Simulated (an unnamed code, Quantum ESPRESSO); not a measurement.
## CsNa (Pm-3m): faulty phonon inputs

What do faulty inputs do to a phonon run on CsNa (Pm-3m)?

Program: Quantum ESPRESSO 7.5. Level of theory: DFT LDA, scalar-relativistic, plane waves, JTH PAW pseudopotentials. Results are calculated unless marked as measured.

The structure was built from a prototype and need not be the compound's stable phase.

### 1. Starting point

It takes space group Pm-3m (No. 221, cubic). Conventional cell: a = 4.806 Å, b = 4.806 Å, c = 4.806 Å, α = 90.00°, β = 90.00°, γ = 90.00°. Nearest to Cs lie 8 Na at 4.16 Å. Na has 8 Cs at 4.16 Å nearest. Farther neighbours are not listed.

### 2. Self-consistent run for the response

The response is built on this ground state, so it is converged far tighter than an energy would need. Occupations are smeared.

File scf.in:

```
&control
   calculation = 'scf'
   prefix = 'x'
   outdir = './tmp'
   pseudo_dir = './pseudo'
   tprnfor = .true.
   tstress = .true.
/
&system
   ibrav = 1
   celldm(1) = 9.08156336
   nat = 2
   ntyp = 2
   ecutwfc = 50.0
   ecutrho = 250.0
   occupations = 'smearing'
   smearing = 'mv'
   degauss = 0.02
/
&electrons
   conv_thr = 1.0d-12
   mixing_beta = 0.7
   electron_maxstep = 100
/
ATOMIC_SPECIES
 Cs    132.9055  Cs.upf
 Na     22.9898  Na.upf
ATOMIC_POSITIONS crystal
 Cs     0.000000000   0.000000000   0.000000000
 Na     0.500000000   0.500000000   0.500000000
K_POINTS automatic
 8 8 8 0 0 0
```

Started as:

```
$ OMP_NUM_THREADS=1 mpirun -n 4 pw.x -nk 4 -in scf.in > scf.out
```

The program printed:

```text
[banners, grids, parts of the stress and lines that vanish by symmetry left out]
Program PWSCF v.7.5
     file Cs.upf: wavefunction(s)  6S 0P 5D 0D renormalized
     file Na.upf: wavefunction(s)  2S 3S 2P 3P renormalized
[...]
kinetic-energy cutoff     =      50.0000  Ry
     charge density cutoff     =     250.0000  Ry
     scf convergence threshold =      1.0E-12
[...]
Exchange-correlation= SLA PW NOGX NOGC
                           (   1   4   0   0   0   0   0)
[...]
48 Sym. Ops., with inversion, found
[...]
number of k points=    35  Marzari-Vanderbilt smearing, width (Ry)=  0.0200
[...]
End of self-consistent calculation
[...]
the Fermi energy is     3.1210 ev
!    total energy              =    -511.21212346 Ry
[...]
convergence has been achieved in   8 iterations
[...]
atom    1 type  1   force =     0.00000000    0.00000000    0.00000000
     atom    2 type  2   force =     0.00000000    0.00000000    0.00000000
     Total force =     0.000000     Total SCF correction =     0.000000
[...]
total   stress  (Ry/bohr**3)                   (kbar)     P=       -0.54
[...]
XML data file, charge density, pseudopotentials, collected wavefunctions

   JOB DONE.
```

Run time: 9 s. Hardware: 4 MPI ranks of Arm Neoverse V2, shared host; 36 s of CPU time.

Numbers from this step:

- volume per atom: 55.50 Å³
- pressure: -0.05400 GPa
- gap on the k-mesh: 0 eV

The cell stands at -0.054 GPa, close enough for phonons.

### 3. Zone-centre response

At q = 0 one unit cell holds all displacements; symmetry groups them into irreducible representations that are solved one by one. With smeared occupations no response to a homogeneous field can be asked.

File ph.in:

```
phonons
&inputph
   prefix = 'x'
   outdir = './tmp'
   fildyn = 'g.dyn'
   tr2_ph = 1.0d-18
   alpha_mix(1) = 0.4
   nmix_ph = 8
/
0.000000000000 0.000000000000 0.000000000000
```

Started as:

```
$ OMP_NUM_THREADS=1 mpirun -n 4 ph.x -nk 4 -in ph.in > ph.out
```

The program printed:

```text
[banners, grids, parts of the stress and lines that vanish by symmetry left out]
[banner, memory and clock lines left out]
Program PHONON v.7.5

     ./tmp/x.save/

     file Cs.upf: wavefunction(s)  6S 0P 5D 0D renormalized
     file Na.upf: wavefunction(s)  2S 3S 2P 3P renormalized

     IMPORTANT: XC functional enforced from input :
     Exchange-correlation= PW
                           (   1   4   0   0   0   0   0)
     Any further DFT definition will be discarded
     Please, verify this is what you really want

     G-vector sticks info

     Check: negative core charge=   -0.000014
     Reading collected, re-writing distributed wavefunctions in ./tmp/

     Number and degeneracy of irreps per q-point
       N         xq(1)         xq(2)         xq(3)   N irreps
       1   0.000000000   0.000000000   0.000000000       2
        3   3

     Calculation of q =    0.0000000   0.0000000   0.0000000

     phonons

     bravais-lattice index     =            1
     lattice parameter (alat)  =       9.0816  a.u.
     unit-cell volume          =     749.0001 (a.u.)^3
     number of atoms/cell      =            2
     number of atomic types    =            2
     kinetic-energy cut-off    =      50.0000  Ry
     charge density cut-off    =     250.0000  Ry
     convergence threshold     =      1.0E-18
     beta                      =       0.4000
     number of iterations used =            8
     Exchange-correlation= PW
                           (   1   4   0   0   0   0   0)

     celldm(1)=    9.08156  celldm(2)=    0.00000  celldm(3)=    0.00000
     celldm(4)=    0.00000  celldm(5)=    0.00000  celldm(6)=    0.00000

     crystal axes: (cart. coord. in units of alat)
               a(1) = (  1.0000  0.0000  0.0000 )
               a(2) = (  0.0000  1.0000  0.0000 )
               a(3) = (  0.0000  0.0000  1.0000 )

     reciprocal axes: (cart. coord. in units 2 pi/alat)
               b(1) = (  1.0000  0.0000  0.0000 )
               b(2) = (  0.0000  1.0000  0.0000 )
               b(3) = (  0.0000  0.0000  1.0000 )

     Atoms inside the unit cell:

     Cartesian axes

     site n.  atom      mass           positions (alat units)
        1  Cs    132.9055   tau(    1) = (    0.00000    0.00000    0.00000  )
        2  Na     22.9898   tau(    2) = (    0.50000    0.50000    0.50000  )

     Computing dynamical matrix for
                    q = (   0.0000000   0.0000000   0.0000000 )

     49 Sym.Ops. (with q -> -q+G )

     G cutoff =  522.2777  (  50061 G-vectors)     FFT grid: ( 45, 45, 45)
     G cutoff =  417.8222  (  35729 G-vectors)  smooth grid: ( 45, 45, 45)

     number of k points=    35  Marzari-Vanderbilt smearing, width (Ry)=  0.0200
                       cart. coord. in units 2pi/alat
        k(    1) = (   0.0000000   0.0000000   0.0000000), wk =   0.0039062
        k(    2) = (   0.0000000   0.0000000   0.1250000), wk =   0.0234375
        k(    3) = (   0.0000000   0.0000000   0.2500000), wk =   0.0234375
        [... further k-points left out ...]

     PseudoPot. # 1 for Cs read from file:
     ./pseudo/Cs.upf
     Pseudo is Projector augmented-wave + core cor, Zval =  9.0
     Shape of augmentation charge: SINC**2
     Using radial grid of 1098 points,  6 beta functions with:
                l(1) =   0
                l(2) =   0
                l(3) =   1
                l(4) =   1
                l(5) =   2
                l(6) =   2
     Q(r) pseudized with 0 coefficients

     PseudoPot. # 2 for Na read from file:
     ./pseudo/Na.upf
     Pseudo is Projector augmented-wave + core cor, Zval =  9.0
     Shape of augmentation charge: SINC**2
     Using radial grid of  969 points,  4 beta functions with:
                l(1) =   0
                l(2) =   0
                l(3) =   1
                l(4) =   1
     Q(r) pseudized with 0 coefficients

     Mode symmetry, O_h (m-3m)  point group:

     Atomic displacements:
     There are    2 irreducible representations

     Representation     1      3 modes -  To be done

     Representation     2      3 modes -  To be done

     Alpha used in Ewald sum =   2.5000

     Representation #   1 modes #   1   2   3

     Self-consistent Calculation
      iter #   1   av.it.:   4.9
      thresh= 1.000E-02 alpha_mix =  0.400 |ddv_scf|^2 =  5.155E-07
      iter #   2   av.it.:   9.3
      thresh= 7.180E-05 alpha_mix =  0.400 |ddv_scf|^2 =  8.242E-08
      iter #   3   av.it.:   9.5
      thresh= 2.871E-05 alpha_mix =  0.400 |ddv_scf|^2 =  3.939E-09
      iter #   4   av.it.:  10.2
      thresh= 6.276E-06 alpha_mix =  0.400 |ddv_scf|^2 =  1.603E-10
      iter #   5   av.it.:  10.5
      thresh= 1.266E-06 alpha_mix =  0.400 |ddv_scf|^2 =  1.278E-12
      iter #   6   av.it.:   9.7
      thresh= 1.130E-07 alpha_mix =  0.400 |ddv_scf|^2 =  2.638E-13
      iter #   7   av.it.:  10.4
      thresh= 5.136E-08 alpha_mix =  0.400 |ddv_scf|^2 =  2.634E-15
      iter #   8   av.it.:   9.9
      thresh= 5.132E-09 alpha_mix =  0.400 |ddv_scf|^2 =  5.730E-18
      iter #   9   av.it.:   9.7
      thresh= 2.394E-10 alpha_mix =  0.400 |ddv_scf|^2 =  1.212E-18
      iter #  10   av.it.:  10.1
      thresh= 1.101E-10 alpha_mix =  0.400 |ddv_scf|^2 =  5.831E-21

     End of self-consistent calculation

     Convergence has been achieved

     Representation #   2 modes #   4   5   6

     Self-consistent Calculation
      iter #   1   av.it.:   4.3
      thresh= 1.000E-02 alpha_mix =  0.400 |ddv_scf|^2 =  1.432E-07
      iter #   2   av.it.:   9.0
      thresh= 3.784E-05 alpha_mix =  0.400 |ddv_scf|^2 =  7.852E-09
      iter #   3   av.it.:   9.1
      thresh= 8.861E-06 alpha_mix =  0.400 |ddv_scf|^2 =  5.270E-10
      iter #   4   av.it.:  10.2
      thresh= 2.296E-06 alpha_mix =  0.400 |ddv_scf|^2 =  1.035E-11
      iter #   5   av.it.:   9.6
      thresh= 3.218E-07 alpha_mix =  0.400 |ddv_scf|^2 =  4.445E-13
      iter #   6   av.it.:   9.5
      thresh= 6.667E-08 alpha_mix =  0.400 |ddv_scf|^2 =  2.174E-14
      iter #   7   av.it.:  10.6
      thresh= 1.474E-08 alpha_mix =  0.400 |ddv_scf|^2 =  1.815E-16
      iter #   8   av.it.:  10.4
      thresh= 1.347E-09 alpha_mix =  0.400 |ddv_scf|^2 =  5.148E-18
      iter #   9   av.it.:  10.4
      thresh= 2.269E-10 alpha_mix =  0.400 |ddv_scf|^2 =  1.638E-19

     End of self-consistent calculation

     Convergence has been achieved

     Number of q in the star =    1
     List of q in the star:
          1   0.000000000   0.000000000   0.000000000

     Diagonalizing the dynamical matrix

     q = (    0.000000000   0.000000000   0.000000000 )

 **************************************************************************
     freq (    1) =      -0.103740 [THz] =      -3.460395 [cm-1]
     freq (    2) =      -0.103740 [THz] =      -3.460395 [cm-1]
     freq (    3) =      -0.103740 [THz] =      -3.460395 [cm-1]
     freq (    4) =       2.820679 [THz] =      94.087733 [cm-1]
     freq (    5) =       2.820679 [THz] =      94.087733 [cm-1]
     freq (    6) =       2.820679 [THz] =      94.087733 [cm-1]
 **************************************************************************

     Mode symmetry, O_h (m-3m)  point group:

     freq (   1-   3) =         -3.5  [cm-1]   --> T_1u G_15  G_4- I
     freq (   4-   6) =         94.1  [cm-1]   --> T_1u G_15  G_4- I
```

Wall time 2 min (4 MPI ranks); 7.9 min of CPU time.

Read from the output:

```
largest acoustic frequency at the zone centre before the sum rule : -3.46 cm⁻¹
highest optical zone-centre mode (no LO-TO term)                  : 94.09 cm⁻¹
lowest optical zone-centre mode                                   : 94.09 cm⁻¹
```

The acoustic modes at Γ come out as far as 3.5 cm⁻¹ from zero, where they should vanish, a small numerical error.

### 4. Response at one wavevector: a field response off the zone centre

A fault is put into the input on purpose.

It starts from a fresh copy of the ground state of step 2.

File ph.in:

```
phonons
&inputph
   prefix = 'x'
   outdir = './tmp'
   fildyn = 'b.dyn'
   tr2_ph = 1.0d-18
   epsil = .true.
   alpha_mix(1) = 0.4
   nmix_ph = 8
/
0.300000000000 0.000000000000 0.000000000000
```

The program printed:

```text
[banner, memory and clock lines left out]
Program PHONON v.7.5

 %%%%%%%%%%%%%%%%%%%%%%%%%%%%%%%%%%%%%%%%%%%%%%%%%%%%%%%%%%%%%%%%%%%%%%%%%%%%%%
     Error in routine phq_readin (1):
     gamma is needed for elec.field
 %%%%%%%%%%%%%%%%%%%%%%%%%%%%%%%%%%%%%%%%%%%%%%%%%%%%%%%%%%%%%%%%%%%%%%%%%%%%%%

     stopping ...
```

It took 0.49 s on 4 MPI ranks.

The program refused the input: “Error in routine phq_readin (1): gamma is needed for elec.field”.

The fault: a field response off the zone centre.

A homogeneous field has q = 0; epsil belongs to the run at Γ.

### 5. Ground state: a wrong count of atoms

A fault is put into the input on purpose.

scf.in, as its differences from that of step 2:

```diff
@@ -11,3 +11,3 @@
    celldm(1) = 9.08156336
-   nat = 2
+   nat = 3
    ntyp = 2
@@ -20,5 +20,5 @@
 &electrons
-   conv_thr = 1.0d-12
+   conv_thr = 1.0d-10
    mixing_beta = 0.7
-   electron_maxstep = 100
+   electron_maxstep = 60
 /
```

Started as:

```
$ OMP_NUM_THREADS=1 mpirun -n 4 pw.x -nk 4 -in scf.in > scf.out
```

The program printed:

```text
[banner, memory and clock lines left out]
Program PWSCF v.7.5

 %%%%%%%%%%%%%%%%%%%%%%%%%%%%%%%%%%%%%%%%%%%%%%%%%%%%%%%%%%%%%%%%%%%%%%%%%%%%%%
     Error in routine read_cards (3):
     wrong number of columns in ATOMIC_POSITIONS
 %%%%%%%%%%%%%%%%%%%%%%%%%%%%%%%%%%%%%%%%%%%%%%%%%%%%%%%%%%%%%%%%%%%%%%%%%%%%%%

     stopping ...
```

Elapsed: 0.49 s, on 4 MPI ranks.

The program refused the input: “Error in routine read_cards (3): wrong number of columns in ATOMIC_POSITIONS”.

The fault: a wrong count of atoms.

The count has to match the list of positions.

### 6. What came out

```json
{
  "A field response off the zone centre (ph.x)": "refused: Error in routine phq_readin (1): gamma is needed for elec.field",
  "A wrong count of atoms (pw.x)": "refused: Error in routine read_cards (3): wrong number of columns in ATOMIC_POSITIONS"
}
```

An error message ends the chain for a field response off the zone centre and a wrong count of atoms.

[Host names and launcher messages were left out of these logs when they were recorded.]

[Logs are printed without paths, hosts, clocks, repeated set-up lines and the standing remarks that a program may print on its own settings, such as how far it seeks lower states.]

[Hosts, paths, dates, database ids (printed as entryN), source tags and the programs' standing remarks are cut or masked in the printed files.]
